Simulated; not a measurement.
# 1T-SnF2 monolayer in a perpendicular field, part 2 of 2

What dipole does a perpendicular field induce in the 1T-SnF2 monolayer, and does the gap follow? A positive field points along +c.

Plane-wave DFT, PBE-D3(BJ), built-in PAW.

So far, gap on the k-mesh (eV): step 2 (relaxing the slab) 2.41.

### Step 3. Atoms held, field 0

A sawtooth potential applies the field, turning back in the middle of the vacuum. With the dipole correction the typed value is the field outside the slab. The induced dipole is small, so the SCF threshold is tight.

The cell differs from the one that the last finished run ended in (c 35.575 → 19.938 Å).

The input, input.yaml:

```yaml
crystal:
  lattice:
    - [3.8884477813, 0.0, 0.0]
    - [-1.9442238906, 3.3674945599, 0.0]
    - [0.0, 0.0, 19.9381231495]
  atoms:
    - { symbol: F, position: [0.6666666667, 0.3333333333, 0.4513965498] }
    - { symbol: Sn, position: [0.0, 0.0, 0.5] }
    - { symbol: F, position: [0.3333333333, 0.6666666667, 0.5486034502] }
kpoints:
  mp_grid: { grid: [18, 18, 1] }
  band_path:
    path: [[0, 0, 0], [0.5, 0, 0], [0.33333333, 0.33333333, 0], [0, 0, 0]]
    npoints: 16
hamiltonian:
  xc: pbe
  dispersion: d3bj
scf:
  occupations: { method: fermi_dirac, width: 0.02585 }
  convergence: { dr2_threshold: 1.0e-10 }
efield:
  axis: 3
  dipole_correction: true
  ramp_position: 0.97
  ramp_width: 0.06
  amplitude: 0
output:
  dos: { projected: true, e_range: [-6, 5] }
  write_potential: true
  write_density: true
  volumetric_format: npy
  elf: true
```

On the command line:

```console
> dft run input.yaml --threads 2 --pin off --max-ram 3072MiB --backend cpu --events-out ev --progress --plain --runs-dir out
```

Numbers of over 12 decimals in the logs are rounded to 6 here.

Output:

```text
[...]
Crystal: 3 atoms, lattice volume = 261.076 Å³
Basis set: ecut = 420 eV, 5179 PW (Γ)
Bands: 18, of which v1, the nominal top of the filled ones, is band 14 counted from 1 (13 counted from 0)
Symmetry: 6 space group operations
k-points: 37 of 324 (time reversal used)
[...]
SCF iter   1: F=—  HF=-7641.868476 eV  |F-HF|=—  |Δ(HF+E_count)|=         —  Δρ=2.04e-3  dr2=9.24e-3  ethr=1.77e-3  p=0.000 e·Å  D=6.32e-14 V/Å  ΔV_dip=-0.00 eV  dr2_dipole=9.88e-11  V_vac-E_F(+/−)=4.93/4.93 eV  ⟨swp⟩=6.7  Hψ=3759  notcnv=0
efield: sawtooth ramp at fractional position 0.9700 (set: `efield.ramp_position`, or a place that a band, a saddle search or an elastic batch's reference lends), width 0.0600; the density the first Hamiltonian is built on has a dipole p = 0.000 e·Å; the dipole correction subtracts the counter field D = 6.32e-14 V/Å, which shifts the + side's vacuum level by -0.00 eV against the − side's; the planar-averaged density in the ramp window peaks in size at 3.6e-6 e/Å³
[...]
SCF iter   2: F=—  HF=-7641.867827 eV  |F-HF|=—  |Δ(HF+E_count)|=   6.49e-4  Δρ=1.58e-3  dr2=3.62e-3  ethr=3.30e-5  p=-0.000 e·Å  D=-5.85e-6 V/Å  ΔV_dip=0.00 eV  dr2_dipole=5.02e-10  V_vac-E_F(+/−)=4.90/4.90 eV  ⟨swp⟩=2.1  Hψ=1633  notcnv=0
[...]
SCF iter  10: F=-7641.867522 eV  HF=-7641.867522 eV  |F-HF|=2.82e-11  |Δ(HF+E_count)|=  7.28e-12  Δρ=7.48e-8  dr2=1.23e-11  ethr=1.00e-12  p=-0.000 e·Å  D=-2.80e-7 V/Å  ΔV_dip=0.00 eV  dr2_dipole=4.13e-13  V_vac-E_F(+/−)=4.91/4.91 eV  ⟨swp⟩=2.1  Hψ=1398  notcnv=0
SCF 1 converged in 10 iterations: F = -7641.867522 eV  dr2 = 1.23e-11
[...]
NSCF: frozen V_eff on 49 k-points
efield: sawtooth ramp at fractional position 0.9700 (kept from the solve that this one continues, or follows in the run), width 0.0600; the density the first Hamiltonian is built on has a dipole p = -0.000 e·Å; the dipole correction subtracts the counter field D = -2.80e-7 V/Å, which shifts the + side's vacuum level by +0.00 eV against the − side's; the planar-averaged density in the ramp window peaks in size at 4.7e-8 e/Å³
[...]
SCF converged after 10 iterations
Free energy (F): -7641.867522 eV
[...]
Internal energy: -7641.867522 eV  (E = F + TS)
E sigma→0 (E₀):  -7641.867522 eV
Fermi energy:    -2.628512 eV
Dipole field:    D = 0.000000 V/Å  (p = 0.000001 e·Å, saw-weighted, corrected)
Work function:   Φ+ = 4.9090 eV   Φ− = 4.9090 eV
Levels:          The Fermi level and band energies are counted from a zero that moves with the ramp; work functions are not
[...]
--- Band table (eV; the first three rows and the last of 37) ---
  k-point 0: bands = [... 10 lower, -7.3523, -7.3523, -6.8181, -5.9085, -1.4373, 1.8830, 2.3045, 2.5680]
  k-point 1: bands = [... 10 lower, -7.2779, -7.2674, -6.8010, -5.8428, -1.3925, 1.8885, 2.3444, 2.4461]
  k-point 2: bands = [... 10 lower, -7.2249, -7.1874, -6.7637, -5.6607, -1.2636, 1.8242, 2.3264, 2.4634]
  k-point 36: bands = [... 10 lower, -7.5378, -6.7171, -6.7171, -3.8514, 0.6087, 1.3797, 1.3797, 5.2434]
```

Elapsed: 4.6 s, on 2 threads of AMD EPYC 9R45, shared host; peak memory 0.59 GiB; 8.9 s of CPU time.

Numbers from this step:

```
dipole along the normal            : 6.87e-7 e·Å
gap along the path                 : 2.414 eV
smallest direct gap along the path : 3.721 eV
ionisation energy, upper face      : 6.132 eV
electron affinity, upper face      : 3.718 eV
gap, the smaller of path and mesh  : 2.414 eV
```

Running mean over a fixed 2.5 Å (it still follows the layers) of the planar mean; the ramp of the sawtooth is left out. Electron's electrostatic potential energy less the Fermi level against z:

z (Å), electron's electrostatic potential energy less the Fermi level (eV) and a bar from the least value:
```
     2.81       4.91 ##############################
     3.25       4.91 ##############################
     3.54       4.91 ##############################
     3.99       4.91 ##############################
     4.28       4.91 ##############################
     4.73       4.91 ##############################
     5.17       4.91 ##############################
     5.46       4.91 ##############################
     5.91       4.91 ##############################
     6.35       4.90 ##############################
     6.65       4.87 ##############################
     7.09       4.75 #############################
     7.38       4.38 ############################
     7.83       3.06 #######################
     8.27       1.27 #################
     8.57       0.41 #############
     9.01      -0.66 #########
     9.45      -2.25 ###
     9.75      -3.19 
    10.19      -3.19 
    10.49      -2.25 ###
    10.93      -0.66 #########
    11.37       0.41 #############
    11.67       1.27 #################
    12.11       3.06 #######################
    12.55       4.38 ############################
    12.85       4.75 #############################
    13.29       4.87 ##############################
    13.59       4.90 ##############################
    14.03       4.91 ##############################
    14.47       4.91 ##############################
    14.77       4.91 ##############################
    15.21       4.91 ##############################
    15.66       4.91 ##############################
    15.95       4.91 ##############################
    16.39       4.91 ##############################
    16.69       4.91 ##############################
    17.13       4.91 ##############################
```

The density of states has structure finer than the step of the table below, so its rows give means over 0.25 eV, whole bins alone (the curve runs from -6 to 3.18 eV). Peaks (eV: height): -5.720: 24.5, -4.570: 11.4, -4.070: 47.1.

The density of states by energy, zero at the Fermi level of the run, which the smearing sets inside the gap; means over each step:

energy (eV), density of states (states/eV a cell) and a bar:
```
    -5.75        5.3 ###################
    -5.50        6.0 ######################
    -5.25        3.0 ###########
    -5.00        1.7 ######
    -4.75        2.8 ##########
    -4.50        7.4 ###########################
    -4.25        6.4 #######################
    -4.00        8.4 ##############################
    -3.75        0.0 
    -3.50        0.0 
    -3.25        0.2 #
    -3.00        0.4 #
    -2.75        0.5 ##
    -2.50        0.6 ##
    -2.25        0.7 ##
    -2.00        0.9 ###
    -1.75        1.2 ####
    -1.50        2.4 ########
    -1.25        1.1 ####
    -1.00        0.0 
    -0.75        0.0 
    -0.50        0.0 
    -0.25        0.0 
     0.00        0.0 
     0.25        0.0 
     0.50        0.0 
     0.75        0.0 
     1.00        0.0 
     1.25        0.4 #
     1.50        0.6 ##
     1.75        0.7 ##
     2.00        0.9 ###
     2.25        2.1 ########
     2.50        1.5 #####
     2.75        1.0 ###
     3.00        0.7 ##
```

Projected DOS per atom over height of the atomic layer and energy from the Fermi level. Layers: F Sn F from below.

Ten even steps from '_' (0.00 states/eV) to '@' (3.76 states/eV), each cell a mean:
```
__..__
__--__
__--__
__..__
______
______
______
______
______
______
__..__
..::..
______
______
______
______
______
@@__@@
##__##
::__::
++..++
==..==
```
Columns: height of the atomic layer (Å) from 9 to 10.9; rows upwards: energy from the Fermi level (eV) from -5.96 to 3.13.

The electronic bands at the labelled points (eV, zero at the Fermi level of the run, which the smearing sets inside the gap):

```csv
point,band 11,band 12,band 13,band 14,band 15,band 16,band 17,band 18
Γ,-4.72,-4.72,-4.19,-3.28,1.19,4.51,4.93,5.20
halfway,-4.50,-4.42,-4.08,-2.31,1.92,3.73,5.41,5.52
M,-4.35,-4.35,-4.14,-1.46,2.26,3.54,5.80,6.76
halfway,-4.69,-4.17,-4.09,-1.35,2.70,3.58,5.09,7.07
K,-4.91,-4.09,-4.09,-1.22,3.24,4.01,4.01,7.87
halfway,-4.61,-4.34,-4.06,-2.09,2.16,3.58,5.40,5.66
Γ,-4.72,-4.72,-4.19,-3.28,1.19,4.51,4.93,5.20
```

ELF in the ca plane at fractional y = 0.000, with atoms of Sn within 0.2 Å of it. It is the smooth field of the valence electrons, not physical close to the nuclei.

Ten even steps from '0' (0.00) to '9' (0.42), each cell a mean:
```
00000000000000000027994005996200000000000000
00000000000000000002678668752000000000000000
00000000000000000001235665321000000000000000
00000000000000000012332222332100000000000000
00000000000000000135762113675210000000000000
00000000000000000124542112554210000000000000
00000000000000000011223443221000000000000000
00000000000000000001357887531000000000000000
00000000000000000015896237884100000000000000
00000000000000000038993004998200000000000000
```
Columns run along c (16.0 Å, from fractional 0.07 to 0.88 of the cell), rows up along a (3.9 Å). Atoms in or near the plane, at fractional coordinates: Sn at (0.50, 0.00).

Valence density in the ca plane at fractional y = 0.000, with atoms of Sn within 0.2 Å of it. It is the smooth field of the valence electrons, not physical close to the nuclei.

Values in units of 1e0 e/Å³, 6 rows by 16 columns, each cell a mean:
```
0.0 0.0 0.0 0.0 0.0 0.0 0.0 0.3 5.3 1.4 0.0 0.0 0.0 0.0 0.0 0.0
0.0 0.0 0.0 0.0 0.0 0.0 0.0 0.1 0.4 0.2 0.0 0.0 0.0 0.0 0.0 0.0
0.0 0.0 0.0 0.0 0.0 0.0 0.0 0.1 0.1 0.1 0.0 0.0 0.0 0.0 0.0 0.0
0.0 0.0 0.0 0.0 0.0 0.0 0.0 0.1 0.1 0.1 0.0 0.0 0.0 0.0 0.0 0.0
0.0 0.0 0.0 0.0 0.0 0.0 0.0 0.1 1.0 0.4 0.0 0.0 0.0 0.0 0.0 0.0
0.0 0.0 0.0 0.0 0.0 0.0 0.0 0.3 7.9 2.0 0.0 0.0 0.0 0.0 0.0 0.0
```
Columns run along c (16.0 Å, from fractional 0.07 to 0.88 of the cell), rows up along a (3.9 Å). Atoms in or near the plane, at fractional coordinates: Sn at (0.50, 0.00).

Electrostatic potential energy in the ca plane at fractional y = 0.000, with atoms of Sn within 0.2 Å of it. With pseudopotentials it is smooth inside the atoms' cores, unlike the true potential.

Ten even steps from '0' (-17 eV) to '9' (2 eV), each cell a mean:
```
99999999999999999997504993058999999999999999
99999999999999999998620110378999999999999999
99999999999999999999864224789999999999999999
99999999999999999999987778899999999999999999
99999999999999999999998889999999999999999999
99999999999999999999998888999999999999999999
99999999999999999999876556889999999999999999
99999999999999999998751001579999999999999999
99999999999999999998611661168999999999999999
99999999999999999987406995058999999999999999
```
Columns run along c (16.0 Å, from fractional 0.07 to 0.88 of the cell; values clipped at the 3rd and 97th percentile), rows up along a (3.9 Å). Atoms in or near the plane, at fractional coordinates: Sn at (0.50, 0.00).

The gap is 2.41 eV, with the valence edge 6.13 eV and the conduction edge 3.72 eV under the upper vacuum level.

### Step 4. Atoms held, field 0.1 V/Å

input.yaml, as its differences from that of step 3:

```diff
@@ -25,5 +25,4 @@
   ramp_width: 0.06
-  amplitude: 0
+  amplitude: 0.1
 output:
-  dos: { projected: true, e_range: [-6, 5] }
   write_potential: true
@@ -31,2 +30 @@
   volumetric_format: npy
-  elf: true
```

Output:

```text
[...]
Crystal: 3 atoms, lattice volume = 261.076 Å³
Basis set: ecut = 420 eV, 5179 PW (Γ)
Bands: 18, of which v1, the nominal top of the filled ones, is band 14 counted from 1 (13 counted from 0)
Symmetry: 6 space group operations
k-points: 37 of 324 (time reversal used)
[...]
--- Band table (eV; the first three rows and the last of 37) ---
  k-point 0: bands = [... 10 lower, -7.3424, -7.3424, -6.8191, -5.9083, -1.4383, 1.7022, 2.3561, 2.5378]
  k-point 1: bands = [... 10 lower, -7.2766, -7.2661, -6.8018, -5.8427, -1.3936, 1.7265, 2.3021, 2.5637]
  k-point 2: bands = [... 10 lower, -7.2245, -7.1869, -6.7643, -5.6607, -1.2647, 1.7473, 2.1471, 2.6468]
  k-point 36: bands = [... 10 lower, -7.5381, -6.7300, -6.7045, -3.8517, 0.6081, 1.3788, 1.3796, 5.1406]
[key lines of the parts left out:]
SCF converged after 11 iterations
Free energy (F): -7641.868496 eV
Fermi energy:    -2.629215 eV
Dipole field:    D = 0.013499 V/Å  (p = 0.019476 e·Å, saw-weighted, corrected)
```

Run time: 4.6 s. Hardware: 2 threads; peak memory 0.57 GiB.

The dipole is 0.0195 e·Å, and the gap 2.413 eV.

### Step 5. Single point, field -0.1 V/Å

input.yaml, as its differences from that of step 4:

```diff
@@ -25,3 +25,3 @@
   ramp_width: 0.06
-  amplitude: 0.1
+  amplitude: -0.1
 output:
```

Output:

```text
[...]
Crystal: 3 atoms, lattice volume = 261.076 Å³
Basis set: ecut = 420 eV, 5179 PW (Γ)
Bands: 18, of which v1, the nominal top of the filled ones, is band 14 counted from 1 (13 counted from 0)
Symmetry: 6 space group operations
k-points: 37 of 324 (time reversal used)
[...]
--- Band table (eV; the first three rows and the last of 37) ---
  k-point 0: bands = [... 10 lower, -7.3424, -7.3424, -6.8191, -5.9083, -1.4383, 1.7022, 2.3561, 2.5378]
  k-point 1: bands = [... 10 lower, -7.2766, -7.2661, -6.8018, -5.8427, -1.3936, 1.7265, 2.3021, 2.5637]
  k-point 2: bands = [... 10 lower, -7.2245, -7.1869, -6.7643, -5.6607, -1.2647, 1.7473, 2.1471, 2.6468]
  k-point 36: bands = [... 10 lower, -7.5381, -6.7300, -6.7045, -3.8517, 0.6081, 1.3788, 1.3796, 5.1406]
[key lines of the parts left out:]
SCF converged after 11 iterations
Free energy (F): -7641.868496 eV
Fermi energy:    -2.629215 eV
Dipole field:    D = -0.013499 V/Å  (p = -0.019477 e·Å, saw-weighted, corrected)
```

The job ended after 4.1 s (2 threads; peak memory 0.57 GiB).

The dipole is -0.0195 e·Å, and the gap 2.413 eV.

### Step 6. Response, atoms held

This step: plane-wave DFT, PBE-D3(BJ), built-in PAW; response to a field along the normal, atoms held.

The dipoles give the slope, and the difference of two potentials shows where the field is screened.

Numbers from this step:

```yaml
equivalent_conductor_thickness_p_eps_0ae: 2.691 Å
distance_between_the_outer_atoms: 1.938 Å
```

Dipole of the cell against applied field:

```csv
applied field (V/Å),dipole of the cell (e·Å)
-0.1000,-0.0195
0.0000,6.9e-7
0.1000,0.0195
```

Local field over the applied field, running mean. From the potentials at -0.1 and 0.1 V/Å; running mean over 2.5 Å. Local field over applied field against z:

z (Å), local field over applied field and a bar from the least value:
```
     4.14      1.000 ##############################
     4.43      1.000 ##############################
     4.73      1.000 ##############################
     5.02      0.999 ##############################
     5.46      0.998 ##############################
     5.76      0.996 ##############################
     6.06      0.993 ##############################
     6.35      0.986 #############################
     6.65      0.972 #############################
     6.94      0.948 ############################
     7.24      0.909 ###########################
     7.53      0.852 ########################
     7.98      0.731 ####################
     8.27      0.630 ################
     8.57      0.525 ############
     8.86      0.424 ########
     9.16      0.330 #####
     9.45      0.251 ##
     9.75      0.204 
    10.19      0.204 
    10.49      0.251 ##
    10.78      0.330 #####
    11.08      0.424 ########
    11.37      0.525 ############
    11.67      0.630 ################
    11.96      0.731 ####################
    12.41      0.852 ########################
    12.70      0.909 ###########################
    13.00      0.948 ############################
    13.29      0.972 #############################
    13.59      0.986 #############################
    13.88      0.993 ##############################
    14.18      0.996 ##############################
    14.47      0.998 ##############################
    14.92      0.999 ##############################
    15.21      1.000 ##############################
    15.51      1.000 ##############################
    15.80      1.000 ##############################
```

Electrons, planar mean, per unit field. The induced electron density by z:

z (Å), induced electron density (e/Å³ per V/Å) and a bar from the least value:
```
     4.14    0.00000 ###############
     4.58    0.00000 ###############
     4.87    0.00000 ###############
     5.32    0.00000 ###############
     5.76    0.00001 ###############
     6.20    0.00004 ###############
     6.50    0.00008 ###############
     6.94    0.00024 ################
     7.38    0.00062 #################
     7.83    0.00147 #####################
     8.12    0.00233 ########################
     8.57    0.00283 ##########################
     9.01    0.00384 ##############################
     9.30    0.00207 #######################
     9.75   -0.00008 ###############
    10.19    0.00008 ###############
    10.63   -0.00207 #######
    10.93   -0.00384 
    11.37   -0.00283 ####
    11.82   -0.00233 ######
    12.11   -0.00147 #########
    12.55   -0.00062 #############
    13.00   -0.00024 ##############
    13.44   -0.00008 ###############
    13.74   -0.00004 ###############
    14.18   -0.00001 ###############
    14.62    0.00000 ###############
    15.06    0.00000 ###############
    15.36    0.00000 ###############
    15.80    0.00000 ###############
```

The smaller of the gaps on the path and on the k-mesh, counted as 0 under 0.03 eV. The gap stays at 2.41 eV for applied field from -0.1 to 0.1 V/Å.

By hand: between -0.1 and 0.1 V/Å the dipole changes by 0.03895 e·Å, a slope of 0.1948 e·Å²/V. A perfect conductor of thickness t has p = ε₀AEt, so t = 180.95 × 0.1948 / 13.094 = 2.69 Å (e/ε₀ = 180.95 V·Å, A in Å²).

The induced dipole is that of a conductor 2.69 Å thick.

### Step 7. Outcome

- gap without field: 2.41 eV
- ionisation energy, upper face: 6.13 eV
- electron affinity, upper face: 3.72 eV
- equivalent conductor thickness, atoms held: 2.69 Å

**Reading.** The induced dipole equals that of a perfect conductor 2.69 Å thick, while the outer atoms lie 1.94 Å apart; an out-of-plane ε follows only once a thickness t is chosen, by 1 − 1/ε = 2.69 Å / t. The gap stays within 0.01 eV of 2.41 eV over the fields run, up to 0.1 V/Å in size. Semilocal functionals give gaps that are too small, and excitons are not included. Spin-orbit coupling is left out, which matters for the bands of elements this heavy.

[Logs are printed without paths, hosts, clocks, repeated set-up lines and the standing remarks that a program may print on its own settings, such as how far it seeks lower states.]

[Hosts, paths, dates, database ids (printed as entryN), source tags and the programs' standing remarks are cut or masked in the printed files.]

[Maps of the electrostatic potential energy from the program leave out the sawtooth potential of an applied field or a dipole correction, so their vacuum need not be flat; planar profiles and work functions include it.]
